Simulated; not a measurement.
# One crystal, many levels of theory: GaP (zincblende (110) film, 3 layers)

Aim: the gap of GaP (zincblende (110) film, 3 layers) at several levels of theory on one structure, with the time that each takes.

Program: an electronic-structure code. Level of theory: density functionals, hybrids and G0W0, plane waves, PAW. Results are calculated unless marked as measured.

**1. The starting structure**

The cell holds 6 atoms: 3 Ga and 3 P. Its edges and angles: a = 3.854 Å, b = 5.450 Å, c = 31.600 Å, α = 90.0°, β = 90.0°, γ = 90.0°. It derives from GaP. Vacuum lies along c.

The structure was relaxed with LDA (ions only). The runs that relaxed it are not among those shown. The default PAW set here is soft_2. Its files were made with PBE. The Coulomb interaction is cut off across the vacuum.

**2. LDA on the 6×4×1 mesh**

Levels along a band path and on the mesh show where this functional puts the band edges.

This step: DFT, LDA, plane waves, PAW.

The input, input.yaml:

```yaml
crystal:
  lattice:
    - [3.8540855109, 0.0, 0.0]
    - [0.0, 5.4505, 0.0]
    - [0.0, 0.0, 31.6]
  atoms:
    - { symbol: Ga, position: [0.0, 0.0376950748, 0.4510098201] }
    - { symbol: P, position: [0.5, 0.2501788372, 0.433708697] }
    - { symbol: Ga, position: [0.5, 0.4601960473, 0.5] }
    - { symbol: P, position: [0.0, 0.7140561288, 0.5] }
    - { symbol: Ga, position: [0.0, 0.0376950748, 0.5489901799] }
    - { symbol: P, position: [0.5, 0.2501788372, 0.566291303] }
  periodic: [true, true, false]
kpoints:
  mp_grid: { grid: [6, 4, 1] }
  band_path:
    path: [[0, 0, 0], [0.5, 0, 0], [0.5, 0.5, 0], [0, 0.5, 0], [0, 0, 0]]
    npoints: 6
hamiltonian:
  xc: lda
scf:
  occupations: { method: fermi_dirac, width: 0.02 }
  n_extra_bands: 6
output:
  eigenvalues: true
  write_density: true
  write_potential: true
  elf: true
  volumetric_format: npy
```

Command:

```sh
$ dft run input.yaml --threads 3 --pin off --max-ram 64512MiB --backend cuda --events-out ev --progress --plain --runs-dir out --devices 1 --max-vram 24GiB  # rebuilt from the run's record
```

Numbers of over 12 decimals in the logs are rounded to 6 here.

Log:

```text
scf.n_extra_bands = 6 over 27 filled bands (N_el = 54.0): the run solves 33 bands
GPUs: using 1 of 1 available (devices: 1).
Engine: dft, x86_64-unknown-linux-gnu
Pseudopotentials: kind: paw
Pseudopotential: Ga, paw, valence charge 13, recommended cutoff 420 eV (normal), Ga.paw
Pseudopotential: P, paw, valence charge 5, recommended cutoff 420 eV (normal), P.paw
Functional definition: SPW92
  exchange = slater_x
  correlation = pw_c
device memory: the entry about to start is reckoned to put 6.5 GiB on a device that reports 52.5 GiB free (of which the cap on the GPU budget leaves the run 24.0 GiB)
GPU FFT provider: cuFFT
GPU libraries: cuBLAS 13.8.2, cuFFT 12.4.0, cuSOLVER 12.3.4
Crystal: 6 atoms, lattice volume = 663.812 Å³
Basis set: ecut = 420 eV, 12991 PW (Γ)
Bands: 33, of which v1, the nominal top of the filled ones, is band 27 counted from 1 (26 counted from 0)
Symmetry: 4 space group operations
Space group: Pmm2 (ITA 25), of the structure as read, at distance tolerance 8.7e-5 Å
k-points: 12 of 24 (time reversal used)
Non-local potential: Ga, projectors of the file, l = 0: 2, l = 1: 2, l = 2: 3, l = 3: 1
Non-local potential: P, projectors of the file, l = 0: 2, l = 1: 2, l = 2: 2
PAW form: soft (Blöchl's): semilocal exchange-correlation on the pseudo side does not see the compensation charge
PAW frozen core: Ga, regenerated for the run's functional, and the local potential with it (the file was generated under x = pbe(κ = 0.804, μ = 0.219515), c = pbe(β = 0.066725))
PAW frozen core: P, regenerated for the run's functional, and the local potential with it (the file was generated under x = pbe(κ = 0.804, μ = 0.219515), c = pbe(β = 0.066725))
PAW one-centre angular grid: Ga, 590 points (default); XC on 64 Gauss nodes
PAW one-centre angular grid: P, 110 points (default); XC on 64 Gauss nodes
Initial density: superposition of atomic densities (neutral atoms: chi_scale 0, normalization atom), corrected by the library's trained network
Initial wavefunctions: pseudopotential atomic-orbital guess
GPU buffer pool allocated for 233280 grid points (all kernels)
GPU transforms: local potential and band sums: pruned to the plane-wave sphere, on 25×40×216
Functional: x = slater, c = lda
SCF iter   1: F=—  HF=-13298.524043 eV  |F-HF|=—  |Δ(HF+E_count)|=         —  Δρ=2.43e-3  dr2=3.35e-2  ethr=1.77e-3  ⟨swp⟩=12.5  Hψ=2677  notcnv=0
preconditioner: auto → Resta (q_TF=auto, 1.796 Å⁻¹)  ε∞=1.6  [insulator: Δε(μ)=0.260 eV  Ē_g=13.354 eV  σ=0.020 eV  W_gap=1.00  n_scr=58 (ndim 8)  ℏωp=10.6 eV  f_vac=0.760  D(μ)=0.01/eV (n_scr^D=0)  ε∞_Penn≈1.6  vacuum switching on, ρ_ref=1.3e-2 e/Å³]
SCF iter   2: F=—  HF=-13298.514506 eV  |F-HF|=—  |Δ(HF+E_count)|=   9.54e-3  Δρ=1.35e-3  dr2=7.50e-3  ethr=6.21e-5  ⟨swp⟩=4.2  Hψ=937  notcnv=0  defer=17
SCF iter   3: F=—  HF=-13298.513894 eV  |F-HF|=—  |Δ(HF+E_count)|=   6.12e-4  Δρ=4.62e-4  dr2=2.29e-3  ethr=1.39e-5  ⟨swp⟩=3.2  Hψ=901  notcnv=0  defer=17
SCF iter   4: F=—  HF=-13298.513613 eV  |F-HF|=—  |Δ(HF+E_count)|=   2.81e-4  Δρ=1.09e-4  dr2=1.19e-4  ethr=4.24e-6  ⟨swp⟩=2.9  Hψ=761  notcnv=0  defer=17
SCF iter   5: F=—  HF=-13298.513549 eV  |F-HF|=—  |Δ(HF+E_count)|=   6.32e-5  Δρ=3.61e-5  dr2=2.68e-5  ethr=2.21e-7  ⟨swp⟩=2.7  Hψ=648  notcnv=0  defer=17
SCF iter   6: F=—  HF=-13298.513714 eV  |F-HF|=—  |Δ(HF+E_count)|=   1.65e-4  Δρ=1.32e-5  dr2=1.16e-6  ethr=4.96e-8  ⟨swp⟩=3.0  Hψ=766  notcnv=0  defer=17
SCF iter   7: F=—  HF=-13298.513715 eV  |F-HF|=—  |Δ(HF+E_count)|=   4.05e-7  Δρ=3.83e-6  dr2=1.05e-7  ethr=2.14e-9  ⟨swp⟩=2.6  Hψ=715  notcnv=0  defer=17
SCF iter   8: F=-13298.513715 eV  HF=-13298.513715 eV  |F-HF|=4.98e-10  |Δ(HF+E_count)|=   4.11e-8  Δρ=1.20e-6  dr2=7.32e-9  ethr=1.85e-10  ⟨swp⟩=11.8  Hψ=1437  notcnv=0
SCF 1 converged in 8 iterations: F = -13298.513715 eV  dr2 = 7.32e-9
[...]
device memory: the entry about to start is reckoned to put 4.8 GiB on a device that reports 57.9 GiB free (of which the cap on the GPU budget leaves the run 24.0 GiB)
NSCF: frozen V_eff on 25 k-points, pencils in batches of 32, up to order 148
WARN: The output density's exchange-correlation potential varies sharply where the density is thin. Do not read a vacuum level from v_tot or v_xc, or from such a field of the output density. On a cell that repeats whose density bears no net charge and no dipole along the vacuum's axis use v_es (v_loc + v_h of the components); under efield.dipole_correction with no amplitude use v_es + v_field, which holds any externa [...]
SCF converged after 8 iterations
Free energy (F): -13298.513715 eV
Harris-Foulkes:  -13298.513715 eV  (|F-HF|=4.98e-10)
Internal energy: -13298.513695 eV  (E = F + TS)
E sigma→0 (E₀):  -13298.513705 eV
Entropy (-TS):   -0.000020 eV (-0.003 meV/atom)
Fermi energy:    -5.491977 eV
--- Per-component energies (eV) ---
  E_band       = -850.677012
  E_kinetic    = 554.531298
  E_local      = -84786.581554  (includes V_loc(G=0)·N_el)
  E_nonlocal   = 1384.310775
  E_hartree    = 41806.681098
  E_xc         = -386.878665
  E_vxc        = -354.261604  (∫ρ·V_xc dr)
  E_paw        = -7356.004279  (= ΣΔE_a)
  E_vpaw       = -1262.044775  (= ΣTr[D̂ρ^β])
  E_aug_tail   = -0.000356  (compensation charges beyond the density's cutoff)
  E_ewald      = 35479.890495
  E_core_change = 5.537494  (= ΣΔE_core)
  E_smearing   = -0.000020  (= −TS)
  E_closure    = 0.000000  (closes the sum)
  Σ components = -13298.513715   (vs F -13298.513715, Δ=0.00e0)
--- Band table (eV; the first three rows and the last of 12) ---
[... rows of the band table ...]
```

Elapsed: 4.7 s, on 1 × NVIDIA H100 80GB HBM3 (shared by 3 runs) with 3 threads of AMD EPYC 7R13 (Zen 3), shared host; peak memory 1.2 GiB.

In the SCF lines HF is the Harris–Foulkes energy and dr2 the Hartree energy of the density residual, in eV; the loop may stop once dr2 is under the threshold and the program's other checks hold. Hψ counts applications of the Hamiltonian.

This step gave:

| Quantity | Value |
| --- | --- |
| filled bands | 27 |
| gap | 0.2889 eV |
| valence top at | Γ |
| conduction bottom at | X |
| least direct gap | 0.6325 eV |
| cell height | 31.60 Å |
| thickness between outer atoms | 4.190 Å |
| ionisation potential (top face) | 5.636 eV |
| electron affinity (top face) | 5.348 eV |

Over mesh and path the gap is 0.289 eV, from k = Γ to k = (0.500, 0.000, 0.000). The least direct gap found is 0.633 eV, at k = (0.500, 0.000, 0.000). The program's warnings for this run: xc potential rough in thin density.

**3. LDA+SOC on the 6×4×1 mesh**

This run has two-component orbitals with spin-orbit coupling.

This step: DFT, LDA with spin-orbit coupling, plane waves, PAW.

input.yaml, the sections that differ from step 2:

```yaml
kpoints:
  mp_grid: { grid: [6, 4, 1] }
  band_path:
    path: [[0.0, 0.0, 0.0], [0.5, 0.0, 0.0], [0.5, 0.5, 0.0], [0.0, 0.5, 0.0]]
    npoints: 1
scf:
  occupations: { method: fermi_dirac, width: 0.02 }
  n_extra_bands: 12
magnetization:
  noncollinear: true
  spin_orbit: true
output:
  eigenvalues: true
# crystal, hamiltonian: as in step 2
```

Log:

```text
[...]
GPUs: using 1 of 1 available (devices: 1).
[...]
non-collinear run that drives no moment, with spin-orbit: no starting moment large enough to seed its density (crystal.atoms[].spin), no starting occupations that ask for one, no magnetisation constraint and no magnetic field, so the semilocal B_xc is pinned to zero
[...]
GPU FFT provider: cuFFT
GPU libraries: cuBLAS 13.8.2, cuFFT 12.4.0, cuSOLVER 12.3.4
Crystal: 6 atoms, lattice volume = 663.812 Å³
Basis set: ecut = 420 eV, 12991 PW (Γ)
Bands: 66, of which v1, the nominal top of the filled ones, is band 54 counted from 1 (53 counted from 0)
Symmetry: 4 space group operations + 4 with time reversal
[...]
k-points: 12 of 24 (time reversal used)
Projection manifold: j_resolved (fully-relativistic pseudo-atomic orbitals)
[...]
GPU buffer pool allocated for 233280 grid points (all kernels)
[...]
concurrent solve slots: 2 of 3 are kept, ahead of what memory takes: no pass of the eigensolver takes more rounds on 2
[...]
NSCF: frozen V_eff on 4 k-points
SCF converged after 9 iterations
Magnetization: |M| = 0.0000 μB,  M = (+0.0000, +0.0000, +0.0000) μB
Absolute magnetization: 0.0000 μB (∫|m|)
  site 0: m = (+0.0000, +0.0000, +0.0000) μB, |m| = 0.0000 μB  (R = 0.95 Å)
  site 1: m = (+0.0000, +0.0000, +0.0000) μB, |m| = 0.0000 μB  (R = 0.95 Å)
  site 2: m = (+0.0000, +0.0000, +0.0000) μB, |m| = 0.0000 μB  (R = 0.98 Å)
  site 3: m = (+0.0000, +0.0000, +0.0000) μB, |m| = 0.0000 μB  (R = 0.97 Å)
  site 4: m = (+0.0000, +0.0000, +0.0000) μB, |m| = 0.0000 μB  (R = 0.95 Å)
  site 5: m = (+0.0000, +0.0000, +0.0000) μB, |m| = 0.0000 μB  (R = 0.95 Å)
Free energy (F): -13298.743868 eV
[...]
Internal energy: -13298.743849 eV  (E = F + TS)
E sigma→0 (E₀):  -13298.743858 eV
Entropy (-TS):   -0.000020 eV (-0.003 meV/atom)
Fermi energy:    -5.492109 eV
[...]
--- Band table (eV; the first three rows and the last of 12) ---
[... rows of the band table ...]
```

Run time: 4.4 s. Hardware: 1 × NVIDIA H100 80GB HBM3 (shared by 3 runs) with 3 threads; peak memory 1.2 GiB; 8.2 s of CPU time.

This step gave:

| Property | Result |
| --- | --- |
| gap | 0.2895 eV |
| valence top at | Γ |
| conduction bottom at | X |
| least direct gap | 0.6333 eV |
| cell height | 31.60 Å |
| thickness between outer atoms | 4.190 Å |
| ionisation potential (top face) | 5.637 eV |
| electron affinity (top face) | 5.347 eV |

Over mesh and listed points the gap is 0.290 eV, from k = Γ to k = (0.500, 0.000, 0.000). The least direct gap found is 0.633 eV, at k = (0.500, 0.000, 0.000). LDA+SOC against LDA: 0.290 − 0.289 = +0.001 eV, with the same mesh, set of files (read in its fully relativistic form for the spin-orbit run) and cutoff, and both edges at the same k points. The spin-orbit run sees mesh and listed points alone, so its gap is an upper bound: the coupling can move an edge off these points, the more so as this crystal has no centre of inversion, and the change over the zone, its sign included where it is small, is not known.

**4. HSE06 on the 6×4×1 mesh**

HSE06 mixes in a quarter of exact exchange at short range.

This step: DFT, HSE06, plane waves, PAW.

input.yaml, as its differences from that of step 3:

```diff
@@ -19,9 +19,6 @@
 hamiltonian:
-  xc: lda
+  xc: hse06
 scf:
-  occupations: { method: fermi_dirac, width: 0.02 }
-  n_extra_bands: 12
-magnetization:
-  noncollinear: true
-  spin_orbit: true
+  occupations: { method: fixed }
+  n_extra_bands: 6
 output:
```

Log:

```text
[...]
GPUs: using 1 of 1 available (devices: 1).
[...]
davidson cushion auto → on  (no smearing: the cushion is to keep the highest requested band from converging to the state above it; pin scf.eigensolver.cushion to override)
[...]
GPU FFT provider: cuFFT
GPU libraries: cuBLAS 13.8.2, cuFFT 12.4.0, cuSOLVER 12.3.4
Crystal: 6 atoms, lattice volume = 663.812 Å³
Basis set: ecut = 420 eV, 12991 PW (Γ)
[...]
Free energy (F): -13619.412648 eV
Frozen-core exchange: fock
[...]
Internal energy: -13619.412648 eV  (E = F + TS)
E sigma→0 (E₀):  -13619.412648 eV
Fermi energy:    -5.896262 eV
[...]
--- Band table (eV; the first three rows and the last of 12) ---
[... rows of the band table ...]
  the weakly bound empty levels are not read free of the cell's end (exact_exchange)
```

It took 28 s on 1 × NVIDIA H100 80GB HBM3 (shared by 3 runs) with 3 threads; peak memory 1.9 GiB; 42 s of CPU time.

This step gave:

| Property | Result |
| --- | --- |
| gap | 0.9747 eV |
| valence top at | Γ |
| conduction bottom at | X |
| least direct gap | 1.387 eV |
| ionisation potential (top face) | 5.896 eV |
| electron affinity (top face) | 4.921 eV |
| exact-exchange fraction | 0.25 |

Over mesh and listed points the gap is 0.975 eV, from k = Γ to k = (0.500, 0.000, 0.000). The least direct gap found is 1.387 eV, at k = (0.500, 0.000, 0.000). HSE06 against LDA: 0.975 − 0.289 = +0.686 eV. The runs also differ in occupations, so how much of this comes from the functional alone is not known.

**5. G0W0@LDA, 6×4×1 mesh, 700 empty bands, screening to 60 eV**

G0W0 replaces the xc potential by a self-energy built once from the orbitals of the start. Levels are corrected in the window of bands that the input names, at points of the mesh.

This step: G0W0 on LDA, plane waves, PAW.

input.yaml, as its differences from that of step 4:

```diff
@@ -15,11 +15,12 @@
   mp_grid: { grid: [6, 4, 1] }
-  band_path:
-    path: [[0.0, 0.0, 0.0], [0.5, 0.0, 0.0], [0.5, 0.5, 0.0], [0.0, 0.5, 0.0]]
-    npoints: 1
 hamiltonian:
-  xc: hse06
+  xc: lda
 scf:
   occupations: { method: fixed }
-  n_extra_bands: 6
-output:
-  eigenvalues: true
+  convergence: { dr2_threshold: 1.0e-10 }
+gw:
+  n_empty_bands: 700
+  ecut_chi: 60.0
+  qp_bands: [v2, c2]
+  qp_kpoints: band_edges
+  screening: { model: contour_deformation }
```

Log:

```text
GPUs: using 1 of 1 available (devices: 1).
[...]
GPU FFT provider: cuFFT
GPU libraries: cuBLAS 13.8.2, cuFFT 12.4.0, cuSOLVER 12.3.4
Crystal: 6 atoms, lattice volume = 663.812 Å³
Basis set: ecut = 420 eV, 12991 PW (Γ)
Bands: 33, of which v1, the nominal top of the filled ones, is band 27 counted from 1 (26 counted from 0)
Symmetry: 4 space group operations
[...]
k-points: 12 of 24 (time reversal used)
[...]
1    29     -3.3472    -9.0550    -3.5483   -13.3967  0.7262    -2.5289    -2.5539  root
[...]
11    26     -6.1687   -15.3573     1.4509   -13.5554  0.7077    -6.5247    -6.5196  root
    11    27     -5.9271   -15.2425     1.6722   -13.1657  0.6979    -6.3377    -6.3317  root
    11    28     -4.5662    -7.5205    -3.3419   -11.5370  0.7327    -3.8718    -3.8915  root
    11    29     -2.6776    -8.1146    -3.9496   -12.8172  0.7233    -1.9061    -1.9247  root
[key lines of the parts left out:]
SCF converged after 10 iterations
Free energy (F): -13298.513712 eV
Fermi energy:    -5.636430 eV
```

Elapsed: 59 s, on 1 × NVIDIA H100 80GB HBM3 (shared by 3 runs) with 3 threads; peak memory 4.4 GiB; 1.7 min of CPU time.

This step gave:

* bands summed: 727
* plane waves in the screening matrix: 717
* G0W0 gap over the corrected points: 1.138 eV
* k of the valence top: 0, 0, 0
* k of the conduction bottom: -0.5, 0, 0
* starting gap on the mesh: 0.2888 eV
* Z at the valence top: 0.7265
* Z at the conduction bottom: 0.7410
* least direct G0W0 gap over the corrected points: 1.614 eV

Over all 12 irreducible mesh points the G0W0 gap is 1.138 eV, from k = Γ to k = (-0.500, 0.000, 0.000). The LDA gap of this run on the mesh is 0.289 eV. The two states that bound the G0W0 gap lie that far apart at the start, so the correction of the gap is 1.138 − 0.289 = +0.849 eV.

**6. All levels together**

Each gap is the least one over the points named; times are wall times on shared hosts, not benchmarks. A G0W0 time includes the run's own self-consistent start. Runs with listed points see these and the mesh alone, so an edge that moves elsewhere is missed. Symmetry makes (0.500, 0.000, 0.000) and (-0.500, 0.000, 0.000) one point.

```csv
level,mesh,"files, cutoff","bands summed, screening",points,gap (eV),valence top,conduction bottom,least direct gap (eV),time
LDA,6×4×1,"soft_2 PAW, 420 eV",-,mesh and path,0.289,Γ,"(0.500, 0.000, 0.000)",0.633,4.7 s
LDA+SOC,6×4×1,"soft_2 PAW, 420 eV",-,mesh and listed points,0.290,Γ,"(0.500, 0.000, 0.000)",0.633,4.4 s
HSE06,6×4×1,"soft_2 PAW, 420 eV",-,mesh and listed points,0.975,Γ,"(0.500, 0.000, 0.000)",1.387,28 s
G0W0@LDA,6×4×1,"soft_2 PAW, 420 eV","727, 60 eV",all 12 irreducible mesh points,1.138,Γ,"(-0.500, 0.000, 0.000)",1.614,59 s
```

**7. Summary of results**

```
LDA, over mesh and path                       : 0.289 eV
LDA+SOC, over mesh and listed points          : 0.290 eV
HSE06, over mesh and listed points            : 0.975 eV
G0W0@LDA, over all 12 irreducible mesh points : 1.138 eV
known limits                                  : finite bands, screening cutoff and k mesh; no spin-orbit coupling in G0W0; d shells not analysed
```

**Reading.** The rows run from 0.289 eV (LDA) to 1.138 eV (G0W0@LDA). They differ in the points over which the gap was sought as well as in level, so only pairs that share these are like for like. LDA+SOC against LDA: 0.290 − 0.289 = +0.001 eV, with the same mesh, set of files (read in its fully relativistic form for the spin-orbit run) and cutoff, and both edges at the same k points. The spin-orbit run sees mesh and listed points alone, so its gap is an upper bound: the coupling can move an edge off these points, the more so as this crystal has no centre of inversion, and the change over the zone, its sign included where it is small, is not known. G0W0@LDA moves the gap of its own start on the mesh by 1.138 − 0.289 = +0.849 eV, between the same two levels. Both edges that LDA shows over mesh and path lie at k points where levels were corrected. Levels at other points were not corrected, so a lower G0W0 gap elsewhere in the zone is not ruled out. What spin-orbit coupling does to the G0W0 levels was not computed, so no sum with the G0W0 gap is formed. For G0W0@LDA: no second run with other bands and screening cutoff is shown, so the distance to the basis limit is not known. The G0W0 runs are scalar-relativistic. One-shot GW is known to converge slowly in bands for compounds with shallow d shells. The cell holds Ga; the filling of the d shell and its place against the gap were not analysed here. No pair of G0W0 runs that differ in the mesh alone is shown (6×4×1 is a supercell whose nearest images lie 22 Å apart), so the error from the mesh is not known here. G0W0 is shown with one set of atomic data (soft_2 PAW), so the error from the files is not known here.

[Paths, hosts, dates, memory and timing lines, banners, echoed tables and standing remarks are left out of the program output.]

[Logs are printed without paths, hosts, clocks, repeated set-up lines and the standing remarks that a program may print on its own settings, such as how far it seeks lower states.]

[Runs of the session that timed out or met a known fault of the program may be left out.]

[Cells called generated may have been cut or substituted from an entry of the Crystallography Open Database or the Materials Project.]

[Hosts, paths, dates, database ids (printed as entryN), source tags and the programs' standing remarks are cut or masked in the printed files.]
